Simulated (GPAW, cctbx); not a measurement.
## How far are the atoms of ZnGeP2 from free atoms?

Aim: compute the bonding part of the density of ZnGeP2, find which reflections carry it, and see how it biases an ordinary refinement.

The structure was built from the chalcopyrite structure type, with a starting volume within about 10 % of a database entry's, and then relaxed; it need not be the stable form. All numbers below are calculated.

## 1. Relax the structure

The density hangs on the geometry, so cell and atoms are relaxed first, with the symmetry held. The cutoff is set higher than for the density because stress converges slowly with plane waves.

Settings: GPAW 26.7.0, PBE, 570 eV, 3×3×3 k-points, Fermi–Dirac width 0.05 eV, BFGS to 0.03 eV/Å.

```text
cell
1.0
     5.285859672    0.000000000    0.000000000
     0.000000000    5.285859672    0.000000000
    -2.642929836   -2.642929836    5.206571777
P Zn Ge
4 2 2
Direct
0.625000000 0.130000000 0.750000000
0.125000000 0.620000000 0.750000000
0.380000000 0.375000000 0.250000000
0.870000000 0.875000000 0.250000000
0.000000000 0.000000000 0.000000000
0.250000000 0.750000000 0.500000000
0.500000000 0.500000000 0.000000000
0.750000000 0.250000000 0.500000000
```

```console
$ OMP_NUM_THREADS=1 mpirun -n 4 gpaw python run.py > gpaw.log
```

```text
BFGS:    0      -33.910740        1.442484
BFGS:    1      -34.003096        1.330479
BFGS:    2      -34.427776        0.619861
BFGS:    3      -34.524917        0.486022
BFGS:    4      -34.547288        0.453528
BFGS:    5      -34.571945        0.291903
BFGS:    6      -34.583916        0.100285
BFGS:    7      -34.586222        0.024706
cell  5.5105 5.5105 6.6804  114.36 114.36 90.00
volume 164.772 A^3, largest force 0.006 eV/A, largest stress 0.19 GPa
```

The cell moved far, while the k-mesh and basis were chosen for the start, so the final shape may be somewhat biased.

After 7 steps the volume has changed by +13.3 % and the energy by -0.675 eV; the largest stress left is 0.19 GPa. It took 61 s on 4 cores of AMD EPYC 7B13 (Zen 3) (shared host), peak memory 1.1 GiB.

Relaxed structure: I-42d (no. 122), a = 5.5105 Å, b = 5.5105 Å, c = 10.8526 Å, α = 90.00°, β = 90.00°, γ = 90.00°.

| atom | mult. | x | y | z |
| --- | --- | --- | --- | --- |
| Ge1 | 4 | 1/2 | 0 | 1/4 |
| Zn1 | 4 | 0 | 1/2 | 1/4 |
| P1 | 8 | 0.7467 | 1/4 | 1/8 |

## 2. Density and charge transfer

X-rays see the whole electron density, so the PAW density is rebuilt with its core regions. Subtracting spherical free atoms from the same code cancels the cores and leaves the deformation density Δρ, the part due to bonding.

Settings: PBE, 450 eV, 4×4×4 k-points, Fermi–Dirac width 0.05 eV; primitive cell of 8 atoms.

```console
$ OMP_NUM_THREADS=1 mpirun -n 4 gpaw python run.py > gpaw.log
```

```text
|iter:   1|       0s |  -35.426819 | +0.39 |       |
|iter:   2|       1s |  -35.290877 | -1.29 | -1.04 |
|iter:   3|       2s |  -34.659778 | -1.52 | -1.09 |
...
|iter:   8|       8s |  -34.602897c| -6.21 | -3.79 |
|iter:   9|       9s |  -34.602898c| -6.87 | -4.19c|
|iter:  10|      10s |  -34.602898c| -8.02c| -4.88c|
```

```text
gpts.py:43: UserWarning: Initial realspace grid (27,27,35) inconsistent with symmetries.
gpts.py:43: UserWarning: Initial realspace grid (27,27,35) inconsistent with symmetries.
gpts.py:43: UserWarning: Initial realspace grid (27,27,35) inconsistent with symmetries.
gpts.py:43: UserWarning: Initial realspace grid (27,27,35) inconsistent with symmetries.
gpts.py:70: UserWarning: Using symmetrized grid: (35,35,35).
gpts.py:70: UserWarning: Using symmetrized grid: (35,35,35).
gpts.py:70: UserWarning: Using symmetrized grid: (35,35,35).
gpts.py:70: UserWarning: Using symmetrized grid: (35,35,35).
grid (70, 70, 70)  electrons 184.000  moved by bonding 1.932 e
deformation density beyond 0.5 A of the nuclei: max 0.164, min -0.094 e/A^3
atom        x       y       z   Voronoi charge  moment
Ge1    0.7500  0.2500  0.5000      0.150       0.00
Ge2    0.5000  0.5000  0.0000      0.150       0.00
Zn3    0.2500  0.7500  0.5000      0.193       0.00
Zn4    0.0000  0.0000  0.0000      0.194       0.00
P 5    0.8717  0.3750  0.2500     -0.172       0.00
P 6    0.3783  0.8750  0.2500     -0.172       0.00
P 7    0.1250  0.1283  0.7500     -0.172       0.00
P 8    0.6250  0.6217  0.7500     -0.172       0.00
mean inner potential of superposed free atoms 14.048 V
total magnetic moment 0.000 muB
```

Deformation density in a plane through the shortest contact of the Ge atom at the origin, in 0.01 e/Å³ (clipped at ±99); x from -1.6 to 4.0 Å, y from 2.4 down to -2.4 Å:

```text
 10  -2   .   .  -6  -3  -2  -1  -1  -1  -1  -1  -1  -1  -1  -1
  9  -2   .   .  -8  -4  -2  -2  -1  -1  -1  -1  -1  -1  -1  -1
  3  -4   0   6   4   1  -1  -1  -1  -1  -1   0   0  -1  -1  -1
  1   2   9  16  12   3  -1  -1   0  -1  -1   1   2   1  -1  -1
 -1   2   6   8   3  -2  -2   2   3  -1  -4   0   2   1  -1  -1
 -2  -2  -3  -4   .  -4  -3   8  11   1  -6   .  -3  -3  -2  -2
 -2  -4  -7  -3   .   .  -3  12  15   4   .   .  -8  -6  -3  -2
 -2  -3  -5  -6   .  -3  -3   7  10   2  -2   .   2  -1  -1  -1
 -1  -2  -2  -3  -5  -7  -4   1   3   2   6  14  13   6   1  -1
 -1  -1  -1  -1  -3  -4  -3  -2   0   2   6  10   8   3   0   0
 -1  -1  -1  -1  -2  -2  -2  -2  -1   0   1  -1  -6  -7  -6   0
 -1  -1  -1  -1  -1  -2  -1  -1  -1  -1  -3  -5   .   .  -6  -2
 -1  -1  -1  -1  -1  -1  -1  -1  -1  -2  -3  -4   .   .  -4  -2
```

Atoms in or within 0.15 Å of the plane: Ge (0.0, 0.0), Zn (3.1, -2.2), P (-0.8, 2.2), P (2.4, 0.0) Å. Dots mark points within about 0.45 Å of a nucleus; large values next to them are atomic features.

P gains most (-0.17 e) and Zn loses most (+0.19 e), as electronegativity suggests. Such charges fall far short of formal ones, since overlapping free atoms already put density on their neighbours. Along the shortest contact from the Ge atom at the map's origin, Ge–P at 2.36 Å, Δρ is +0.16 e/Å³ at the midpoint: a bond charge, the mark of covalency. At the midpoints of other shortest contacts it is +0.11 (Zn–P, 2.38 Å) e/Å³. Point values carry grid noise of about 0.01 e/Å³. The run needed 10 iterations, 22 s.

## 3. From the density to structure factors

The Fourier components of Δρ, added to those of the free atoms, give the static X-ray structure factors; the Mott–Bethe relation turns them into the Fourier components V of the potential that fast electrons feel.

```text
static structure factors of the conventional cell: F in electrons, V (Mott-Bethe) in volts
   h  k  l      d  |F| table  |F| free   |F| DFT   change   |V| free  |V| DFT  change %
   1  0  1  4.9134     5.618     5.570     5.677    0.107     0.447    0.411     -8.0
   1  1  2  3.1650   230.744   230.850   231.492    0.642     6.407    6.277     -2.0
   1  0  3  3.0241     2.832     2.973     2.973   -0.000     0.183    0.183      0.0
   2  0  0  2.7553   118.669   118.358   117.368   -0.990     1.024    1.128     10.2
   0  0  4  2.7132   118.356   118.022   117.104   -0.918     1.022    1.116      9.2
   2  0  2  2.4567     0.035     0.035     0.021   -0.015     0.001    0.006        -
   2  1  1  2.4032     3.244     3.434     3.770    0.336     0.131    0.104    -20.6
   2  1  3  2.0367     4.749     4.961     5.145    0.184     0.137    0.129     -6.3
   1  0  5  2.0195     2.937     3.155     3.507    0.351     0.071    0.051    -27.9
   2  2  0  1.9483   257.061   256.392   255.558   -0.834     5.887    5.931      0.7
   2  0  4  1.9332   256.282   255.602   254.779   -0.823     5.840    5.883      0.7
   3  0  1  1.8111     1.650     1.841     1.984    0.143     0.004    0.003        -
   3  1  0  1.7426     0.060     0.060     0.025   -0.036     0.002    0.003        -
   3  1  2  1.6591   184.383   183.586   182.567   -1.019     3.564    3.606      1.2
```

The largest X-ray change is -1.02 e on 312, 0.6 % of |F|. For electrons V goes as (Z − F)/g², so a change of F counts against Z − F, which is small at low angle and wherever the atoms' terms cancel: |V| of 211 moves by -20.6 % (0.13 to 0.10 V) against +9.8 % in |F|. The last three rows still change by up to 1.02 e; the table stops while the angles are still low. The tabulated Hartree–Fock atoms differ from the free DFT atoms by up to 0.80 e, so the choice of reference atom matters too.

## 4. How cheap can the run be?

Cutoff and k-mesh: one is changed at a time, to find what the result needs.

```csv
run,ΔF 200 (e),ΔF 004 (e),ΔF 220 (e),q(P) (e),moved (e),time
450 eV 4×4×4,-0.990,-0.918,-0.834,-0.172,1.932,22 s
250 eV 4×4×4,-1.008,-0.936,-0.860,-0.184,1.957,11 s
350 eV 4×4×4,-0.994,-0.923,-0.841,-0.178,1.937,16 s
750 eV 4×4×4,-0.989,-0.917,-0.835,-0.180,1.931,45 s
450 eV 2×2×2,-1.056,-0.912,-0.876,-0.179,1.991,16 s
450 eV 3×3×3,-1.001,-0.920,-0.841,-0.173,1.943,15 s
```

Within 0.02 e of the base on all three: 450 eV 3×3×3, 350 eV 4×4×4 and 750 eV 4×4×4. The largest error, 0.066 e, comes with 450 eV 2×2×2. Times are from shared hosts.

## 5. What a spherical-atom refinement makes of it

Routine crystallography fits spherical atoms. To see the bias, intensities are simulated from tabulated atoms plus the DFT change ΔF, so that bonding alone can misfit (7260 reflections of the full sphere, merged to the counts below, to 0.45 Å, 1.5 % proportional noise plus counting noise, assumed isotropic U as listed, Δρ smeared by the mean U) and refined with cctbx over different ranges.

```csv
range,data,R1,GooF,U Ge1 (true 0.0053),U Zn1 (true 0.0054),U P1 (true 0.0068),largest shift (Å),"Δρ max, min (e/Å³)"
all data,954,0.0070,0.95,0.0053,0.0054,0.0067,0.0001,"0.44, -0.47"
"low resolution, d > 0.84",144,0.0050,1.04,0.0051,0.0053,0.0065,0.0007,"0.11, -0.16"
"high order, d < 0.75",744,0.0083,0.93,0.0053,0.0054,0.0068,0.0004,"0.38, -0.41"
"occupancies free, d > 0.7",257,0.0051,0.99,0.0052,0.0053,0.0067,0.0005,"0.13, -0.18"
```

With all data GooF is 0.95, so at this noise the bonding hardly shows; the top residual peak lies 0.32 Å from P and 2.21 Å from Zn. No U is off by more than 3 s.u. at low resolution. With Ge1 held at 1 and the scale free, the other occupancies refine to Zn1 1.000(0.001) and P1 1.002(0.003), within three s.u. of full.

## 6. Answer

Bonding moves 1.93 e in the primitive cell of ZnGeP2 and changes the structure factors of the conventional cell in the table above by at most 1.02 e (312, 0.6 %), and among reflections above 2 % of the strongest by up to 1.9 % (101). The shortest bond, Ge–P, has Δρ = +0.16 e/Å³ at its midpoint, a covalent bond charge. Within 0.02 e of the base on all three: 450 eV 3×3×3, 350 eV 4×4×4 and 750 eV 4×4×4. The largest error, 0.066 e, comes with 450 eV 2×2×2. With all data GooF is 0.95, so at this noise the bonding hardly shows. Limits: static density, frozen cores, no spin–orbit coupling.

[Outputs are excerpts: Python notices, other lines and further rows are left out; steps that failed or that the build refused (PBEsol, TPSS) are not shown.]

[Logs are printed without paths, hosts, clocks, repeated set-up lines and the standing remarks that a program may print on its own settings, such as how far it seeks lower states.]
